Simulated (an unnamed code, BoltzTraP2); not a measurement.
**Ga2AsP (invented, CuAu-ordered zincblende type): deformation potentials from strained cells**

Wanted: volume and shear deformation potentials of Ga2AsP (invented, CuAu-ordered zincblende type), with elastic constants from the same runs. The cell was relaxed beforehand at this level; its volume lies 2.8 % over that of the starting entry.

Main program and level: unnamed code; DFT PBEsol, scalar-relativistic, plane waves, PAW.

## Step 1: The starting structure

It takes space group P-4m2 (No. 115, tetragonal). Conventional cell: a = 3.922 Å, b = 3.922 Å, c = 5.548 Å, α = 90.00°, β = 90.00°, γ = 90.00°. Nearest to P lie 4 Ga at 2.37 Å. Nearest to As lie 4 Ga at 2.43 Å. Ga has 2 P at 2.37 Å and 2 As at 2.43 Å nearest. Farther neighbours are not listed.

Structure file:

```cif
data_structure
_symmetry_space_group_name_H-M 'P 1'
_symmetry_Int_Tables_number 1
_cell_length_a 3.9219
_cell_length_b 3.9219
_cell_length_c 5.5482
_cell_angle_alpha 90.000
_cell_angle_beta 90.000
_cell_angle_gamma 90.000
_cell_volume 85.34
loop_
_atom_site_label
_atom_site_type_symbol
_atom_site_fract_x
_atom_site_fract_y
_atom_site_fract_z
_atom_site_occupancy
P1 P 0.00000 0.00000 0.00000 1
As2 As 0.50000 0.50000 0.50000 1
Ga3 Ga 0.00000 0.50000 0.24111 1
Ga4 Ga 0.50000 0.00000 0.75889 1
```

## Step 2: Tighter thresholds

The runs that follow take small differences, which need a base closer to rest than an ordinary relaxation gives.

Input file input.yaml:

```yaml
crystal:
  lattice:
    - [3.921869496, 0.0, 0.0]
    - [0.0, 3.921869496, 0.0]
    - [0.0, 0.0, 5.5481945668]
  atoms:
    - { symbol: P, position: [0.0, 0.0, 0.0] }
    - { symbol: As, position: [0.5, 0.5, 0.5] }
    - { symbol: Ga, position: [0.0, 0.5, 0.2411116695] }
    - { symbol: Ga, position: [0.5, 0.0, 0.7588883305] }
kpoints:
  mp_grid: { grid: [8, 8, 6] }
hamiltonian:
  xc: pbesol
scf:
  occupations: { method: fixed }
output:
  forces: true
  stress: true
  eigenvalues: true
relax:
  adjacent_minimum: "off"
  f_tol: 0.001
  max_steps: 60
  cell: { stress_tol: 0.01 }
```

Launch:

```
$ dft run input.yaml --threads 2 --pin off --max-ram 5120MiB --backend cpu --events-out ev --progress --plain --runs-dir out
```

Numbers of over 12 decimals in the logs are rounded to 6 here.

The log of the run:

```text
Engine: dft, x86_64-unknown-linux-gnu
Pseudopotentials: kind: paw
Pseudopotential: P, paw, valence charge 5, recommended cutoff 420 eV (normal), P.paw
Pseudopotential: As, paw, valence charge 15, recommended cutoff 420 eV (normal), As.paw
Pseudopotential: Ga, paw, valence charge 13, recommended cutoff 420 eV (normal), Ga.paw
Functional definition: PBEsol
  exchange = pbesol_x
[...]
F+E_penalty+E_count = -13040.88275930 eV   max|allowed force component| = 2.293e-5 eV/Å   (the final SCF, on the basis selected at the relaxed cell)
  cell:  # Å, volume = 85.3380 Å³
    - [3.921863, 0.0, 0]
    - [0.0, 3.921863, 0.0]
    - [0, 0.0, 5.548274]
  atoms:
    - { symbol: P, position: [0, 0.0, 0] }
    - { symbol: As, position: [0.5, 0.5, 0.5] }
    - { symbol: Ga, position: [0, 0.5, 0.241098] }
    - { symbol: Ga, position: [0.5, 0.0, 0.758902] }
[key lines of the parts left out:]
SCF converged after 6 iterations
Free energy (F): -13040.882759 eV
Fermi energy:    7.625334 eV
P = ⅓ Tr σ = -0.0000 GPa (-0.000 kbar)
```

Run time: 17 s. Hardware: 2 threads of Intel Xeon Platinum 8488C (Sapphire Rapids), shared host; peak memory 0.5 GiB.

Little changed from the start: no atom moved by 0.005 Å and no cell edge by 0.1 %.

This step gave:

- free energy: -13040.8828 eV
- pressure: -4.54e-5 GPa
- energy per atom: -3260.2207 eV
- volume per atom: 21.33 Å³
- VBM k: 0, 0, 0
- CBM k: 0, 0, 0
- gap on the ground-state mesh: 1.040 eV
- direct gap on the ground-state mesh: 1.040 eV

## Step 3: Curvature at the band edges

Central differences along 13 directions give the curvature at each extremum. Two step lengths are used, which the caption names.

Input file input.yaml:

```yaml
crystal:
  lattice:
    - [3.9218627915, 0.0, 0.0]
    - [0.0, 3.9218627915, 0.0]
    - [0.0, 0.0, 5.5482735297]
  atoms:
    - { symbol: P, position: [0.0, 0.0, 0.0] }
    - { symbol: As, position: [0.5, 0.5, 0.5] }
    - { symbol: Ga, position: [0.0, 0.5, 0.2410978705] }
    - { symbol: Ga, position: [0.5, 0.0, 0.7589021295] }
kpoints:
  mp_grid: { grid: [8, 8, 6] }
hamiltonian:
  xc: pbesol
scf:
  occupations: { method: gaussian, width: 0.01 }
  n_extra_bands: 10
output:
  eigenvalues: true
  eigenstates:
    kpoints:
      - [0.0, 0.0, 0.0]
      - [0.004993471, 0.0, 0.0]
      - [0.0, 0.004993471, 0.0]
      - [0.0, 0.0, 0.007064281]
      - [0.003530917, 0.003530917, 0.0]
      - [0.003530917, -0.003530917, 0.0]
      - [0.003530917, 0.0, 0.004995201]
      - [0.003530917, 0.0, -0.004995201]
      [... 204 more points cut here ...]
checkpoint:
  read: start.run
  write: ck
  compress: false
  write_wavefunctions: false
  write_every: 100000
```

The log of the run:

```text
Warning: checkpoint.read: basis.xc_grid differs: saved 2, current 1 (points along each axis for each point of the dense box; where the key is left out runs that use forces, runs that use the stress, dielectric runs by a finite field, finite-displacement phonons, runs of phonons.displacement_patterns under a GGA or a meta-GGA, phonons by method: dfpt, dielectric runs by the response, runs on support functions, runs on [...]
[...]
--- Band table (eV; the first three rows and the last of 60) ---
  k-point 0: bands = [... 19 lower, 4.8561, 7.5880, 7.6253, 7.6253, 8.6650, 9.0534, 9.1918, 11.3562, ... 6 higher]
  k-point 1: bands = [... 19 lower, 4.9686, 6.5292, 7.2935, 7.2935, 8.9529, 9.5325, 9.7285, 11.0896, ... 6 higher]
  k-point 2: bands = [... 19 lower, 5.2891, 5.2891, 6.6279, 6.6279, 9.1110, 10.0097, 10.4850, 10.9870, ... 6 higher]
  k-point 59: bands = [... 19 lower, 3.9898, 3.9898, 4.1414, 4.1655, 12.1696, 12.2581, 12.3075, 12.3075, ... 6 higher]
[key lines of the parts left out:]
SCF converged after 3 iterations
Free energy (F): -13040.882756 eV
Fermi energy:    8.145185 eV
```

Elapsed: 19 s, on 2 threads; peak memory 0.6 GiB; 38 s of CPU time.

Numbers from this step:

- gap: 1.040 eV
- least direct gap at the extrema: 1.040 eV

Principal masses from central differences at 0.008 and 0.03 1/Å; none where several bands meet, where no mass tensor could be fitted or where the gap at the point is too small for a parabola. Band extrema:

```tsv
band	point	k1	k2	k3	valleys in the zone	degeneracy	E - E_VBM (eV)	direct gap there (eV)	m1 (m_e)	m2 (m_e)	m3 (m_e)	DOS mass of one valley (m_e)	conductivity mass (m_e)	non-parabolicity (1/eV)
conduction	Γ	0	0	0	1	1	1.04	1.04	0.0701	0.0701	0.0714	0.0706	0.0706	1.3
conduction	M	-0.5	-0.5	0	1	1	1.138	3.757	0.21	0.423	0.423	0.335	0.316	-
conduction	R	0	-0.5	-0.5	2	1	1.196	2.065	0.101	0.152	0.333	0.172	0.154	4.7
valence	Γ	0	0	0	1	2	0	1.04	-	-	-	-	-	-
```

The refined gap is 1.040 eV, within a few meV of the value on the ground-state mesh.

## Step 4: Strained cell: uniform, +0.5 %

Uniform scaling of the cell gives the volume potentials and the stiffness against it.

The cell differs from the one that the last finished run ended in (a 3.922 → 3.941 Å, b 3.922 → 3.941 Å, c 5.548 → 5.576 Å).

Input file input.yaml:

```yaml
crystal:
  lattice:
    - [3.9414721055, 0.0, 0.0]
    - [0.0, 3.9414721055, 0.0]
    - [0.0, 0.0, 5.5760148973]
  atoms:
    - { symbol: P, position: [0.0, 0.0, 0.0] }
    - { symbol: As, position: [0.5, 0.5, 0.5] }
    - { symbol: Ga, position: [0.0, 0.5, 0.2410978705] }
    - { symbol: Ga, position: [0.5, 0.0, 0.7589021295] }
kpoints:
  mp_grid: { grid: [6, 6, 4] }
hamiltonian:
  xc: pbesol
scf:
  occupations: { method: gaussian, width: 0.01 }
  n_extra_bands: 8
output:
  forces: true
  stress: true
  eigenvalues: true
  eigenstates:
    kpoints:
      - [0.0, 0.0, 0.0]
      - [0.5, 0.5, 0.0]
      - [0.0, 0.5, 0.5]
      - [0.5, 0.0, 0.5]
      - [0.0, 0.0, 0.0]
  write_potential: true
  volumetric_format: npy
relax:
  adjacent_minimum: "off"
  f_tol: 0.002
  max_steps: 30
```

The log of the run:

```text
[...]
k-point 29: bands = [... 19 lower, 3.8665, 3.8665, 4.0166, 4.0435, 11.9707, 12.0466, 12.0466, 12.0561, ... 4 higher]
--- Relaxed structure (2 steps of the walk, 2 accepted, 0 SCFs on fresh bases) ---
  F+E_penalty+E_count = -13040.86512063 eV   max|allowed force component| = 2.454e-4 eV/Å
  atoms:
    - { symbol: P, position: [0, 0.0, 0] }
    - { symbol: As, position: [0.5, 0.5, 0.500000] }
    - { symbol: Ga, position: [0, 0.5, 0.241186] }
    - { symbol: Ga, position: [0.5, 0.0, 0.758814] }
[key lines of the parts left out:]
SCF converged after 4 iterations
Free energy (F): -13040.865121 eV
Fermi energy:    7.897905 eV
P = ⅓ Tr σ = -1.1196 GPa (-11.196 kbar)
```

Run time: 6.1 s. Hardware: 2 threads; peak memory 0.43 GiB; 12 s of CPU time.

Hardly anything moved in the relaxation; the energy changed by under 0.2 meV an atom.

From the run's Fermi level; bands 1 to 23 are filled. Levels at the listed points:

```tsv
k1	k2	k3	band 21 (eV)	band 22 (eV)	band 23 (eV)	band 24 (eV)	band 25 (eV)	band 26 (eV)
0	0	0	-0.5036	-0.4657	-0.4657	0.4656	0.9809	1.112
0.5	0.5	0	-3.151	-3.151	-3.036	0.7048	1.162	1.162
0	0.5	0.5	-1.64	-1.595	-1.317	0.6868	0.7324	3.9
0.5	0	0.5	-1.64	-1.595	-1.317	0.6868	0.7324	3.9
0	0	0	-0.5036	-0.4657	-0.4657	0.4656	0.9809	1.112
```

The pressure is -1.12 GPa.

## Step 5: Strained cell: uniform, -0.5 %

The opposite sign, so that central differences cancel the even orders.

The cell differs from the one that the last finished run ended in (a 3.941 → 3.902 Å, b 3.941 → 3.902 Å, c 5.576 → 5.521 Å).

input.yaml: that of step 4 with these lines changed.

```diff
@@ -2,5 +2,5 @@
   lattice:
-    - [3.9414721055, 0.0, 0.0]
-    - [0.0, 3.9414721055, 0.0]
-    - [0.0, 0.0, 5.5760148973]
+    - [3.9022534776, 0.0, 0.0]
+    - [0.0, 3.9022534776, 0.0]
+    - [0.0, 0.0, 5.520532162]
   atoms:
```

The log of the run:

```text
[...]
Crystal: 4 atoms, lattice volume = 84.064 Å³
Basis set: ecut = 420 eV, 1675 PW (Γ), exchange–correlation on 54×54×80 points (8 copies of the dense FFT grid, shifted against one another)
Bands: 31, of which v1, the nominal top of the filled ones, is band 23 counted from 1 (22 counted from 0)
Symmetry: 8 space group operations
[...]
--- Relaxed structure (2 steps of the walk, 2 accepted, 0 SCFs on fresh bases) ---
  F+E_penalty+E_count = -13040.86504980 eV   max|allowed force component| = 7.630e-6 eV/Å
  atoms:
    - { symbol: P, position: [0, 0.0, 0] }
    - { symbol: As, position: [0.500000, 0.500000, 0.500000] }
    - { symbol: Ga, position: [0, 0.500000, 0.241047] }
    - { symbol: Ga, position: [0.500000, 0.0, 0.758953] }
[key lines of the parts left out:]
SCF converged after 4 iterations
Free energy (F): -13040.865050 eV
Fermi energy:    8.379459 eV
P = ⅓ Tr σ = 1.1922 GPa (11.922 kbar)
```

Run time: 5.6 s. Hardware: 2 threads; peak memory 0.46 GiB; 11 s of CPU time.

Hardly anything moved in the relaxation; the energy changed by under 0.2 meV an atom.

From the run's Fermi level; bands 1 to 23 are filled. Levels at the listed points:

```tsv
k1	k2	k3	band 21 (eV)	band 22 (eV)	band 23 (eV)	band 24 (eV)	band 25 (eV)	band 26 (eV)
0	0	0	-0.5898	-0.551	-0.551	0.5865	0.8627	0.9995
0.5	0.5	0	-3.342	-3.342	-3.223	0.551	1.053	1.053
0	0.5	0.5	-1.772	-1.725	-1.438	0.6862	0.7342	3.804
0.5	0	0.5	-1.772	-1.725	-1.438	0.6862	0.7342	3.804
0	0	0	-0.5898	-0.551	-0.551	0.5865	0.8627	0.9995
```

The pressure is 1.19 GPa.

## Step 6: Strained cell: along x, +0.5 %

A stretch along x gives the potentials and stresses for that axis.

The cell differs from the one that the last finished run ended in (a 3.902 → 3.941 Å, b 3.902 → 3.922 Å, c 5.521 → 5.548 Å).

input.yaml: that of step 5 with these lines changed.

```diff
@@ -2,5 +2,5 @@
   lattice:
-    - [3.9022534776, 0.0, 0.0]
-    - [0.0, 3.9022534776, 0.0]
-    - [0.0, 0.0, 5.520532162]
+    - [3.9414721055, 0.0, 0.0]
+    - [0.0, 3.9218627915, 0.0]
+    - [0.0, 0.0, 5.5482735297]
   atoms:
```

The log of the run:

```text
[...]
Crystal: 4 atoms, lattice volume = 85.765 Å³
Basis set: ecut = 420 eV, 1711 PW (Γ), exchange–correlation on 54×54×80 points (8 copies of the dense FFT grid, shifted against one another)
Bands: 31, of which v1, the nominal top of the filled ones, is band 23 counted from 1 (22 counted from 0)
Symmetry: 4 space group operations
[...]
--- Relaxed structure (4 steps of the walk, 4 accepted, 0 SCFs on fresh bases) ---
  F+E_penalty+E_count = -13040.86883263 eV   max|allowed force component| = 2.200e-4 eV/Å
  atoms:
    - { symbol: P, position: [0.0, 0.0, -0.000323856] }
    - { symbol: As, position: [0.500000, 0.500000, 0.499635] }
    - { symbol: Ga, position: [0.0, 0.500000, 0.241477] }
    - { symbol: Ga, position: [0.500000, 0.0, 0.759212] }
[key lines of the parts left out:]
SCF converged after 3 iterations
Free energy (F): -13040.868833 eV
Fermi energy:    8.070531 eV
P = ⅓ Tr σ = -0.3855 GPa (-3.855 kbar)
```

Wall time 15 s (2 threads); peak memory 0.48 GiB.

No atom moved by 0.005 Å in the relaxation.

From the run's Fermi level; bands 1 to 23 are filled. Levels at the listed points:

```tsv
k1	k2	k3	band 21 (eV)	band 22 (eV)	band 23 (eV)	band 24 (eV)	band 25 (eV)	band 26 (eV)
0	0	0	-0.5371	-0.5324	-0.4933	0.4933	0.905	1.056
0.5	0.5	0	-3.222	-3.221	-3.107	0.6455	1.119	1.122
0	0.5	0.5	-1.692	-1.646	-1.403	0.652	0.6901	3.865
0.5	0	0.5	-1.682	-1.637	-1.36	0.6966	0.7434	3.868
0	0	0	-0.5371	-0.5324	-0.4933	0.4933	0.905	1.056
```

## Step 7: Strained cell: along x, -0.5 %

The same strain reversed: the difference of the two runs gives the linear term.

The cell differs from the one that the last finished run ended in (a 3.941 → 3.902 Å).

input.yaml: that of step 6 with these lines changed.

```diff
@@ -2,3 +2,3 @@
   lattice:
-    - [3.9414721055, 0.0, 0.0]
+    - [3.9022534776, 0.0, 0.0]
     - [0.0, 3.9218627915, 0.0]
```

The log of the run:

```text
[...]
Crystal: 4 atoms, lattice volume = 84.911 Å³
Basis set: ecut = 420 eV, 1675 PW (Γ), exchange–correlation on 54×54×80 points (8 copies of the dense FFT grid, shifted against one another)
Bands: 31, of which v1, the nominal top of the filled ones, is band 23 counted from 1 (22 counted from 0)
Symmetry: 4 space group operations
[...]
--- Relaxed structure (4 steps of the walk, 4 accepted, 0 SCFs on fresh bases) ---
  F+E_penalty+E_count = -13040.86856691 eV   max|allowed force component| = 6.960e-4 eV/Å
  atoms:
    - { symbol: P, position: [0.0, 0.0, 0.000330578] }
    - { symbol: As, position: [0.500000, 0.500000, 0.500383] }
    - { symbol: Ga, position: [0.0, 0.500000, 0.240746] }
    - { symbol: Ga, position: [0.500000, 0.0, 0.758540] }
[key lines of the parts left out:]
SCF converged after 3 iterations
Free energy (F): -13040.868567 eV
Fermi energy:    8.243971 eV
P = ⅓ Tr σ = 0.3848 GPa (3.848 kbar)
```

It took 14 s on 2 threads; peak memory 0.48 GiB.

Hardly anything moved in the relaxation; the energy changed by under 0.2 meV an atom.

From the run's Fermi level; bands 1 to 23 are filled. Levels at the listed points:

```tsv
k1	k2	k3	band 21 (eV)	band 22 (eV)	band 23 (eV)	band 24 (eV)	band 25 (eV)	band 26 (eV)
0	0	0	-0.5977	-0.5648	-0.5236	0.5236	0.8719	1.036
0.5	0.5	0	-3.311	-3.311	-3.191	0.5704	1.054	1.057
0	0.5	0.5	-1.76	-1.714	-1.39	0.6795	0.7354	3.801
0.5	0	0.5	-1.769	-1.722	-1.435	0.635	0.6818	3.796
0	0	0	-0.5977	-0.5648	-0.5236	0.5236	0.8719	1.036
```

(Continued in part 2 of 2.)

[Launcher and loader lines and one remark on files are left out of these logs.]

[Logs are printed without paths, hosts, clocks, repeated set-up lines and the standing remarks that a program may print on its own settings, such as how far it seeks lower states.]

[Hosts, paths, dates, database ids (printed as entryN), source tags and the programs' standing remarks are cut or masked in the printed files.]
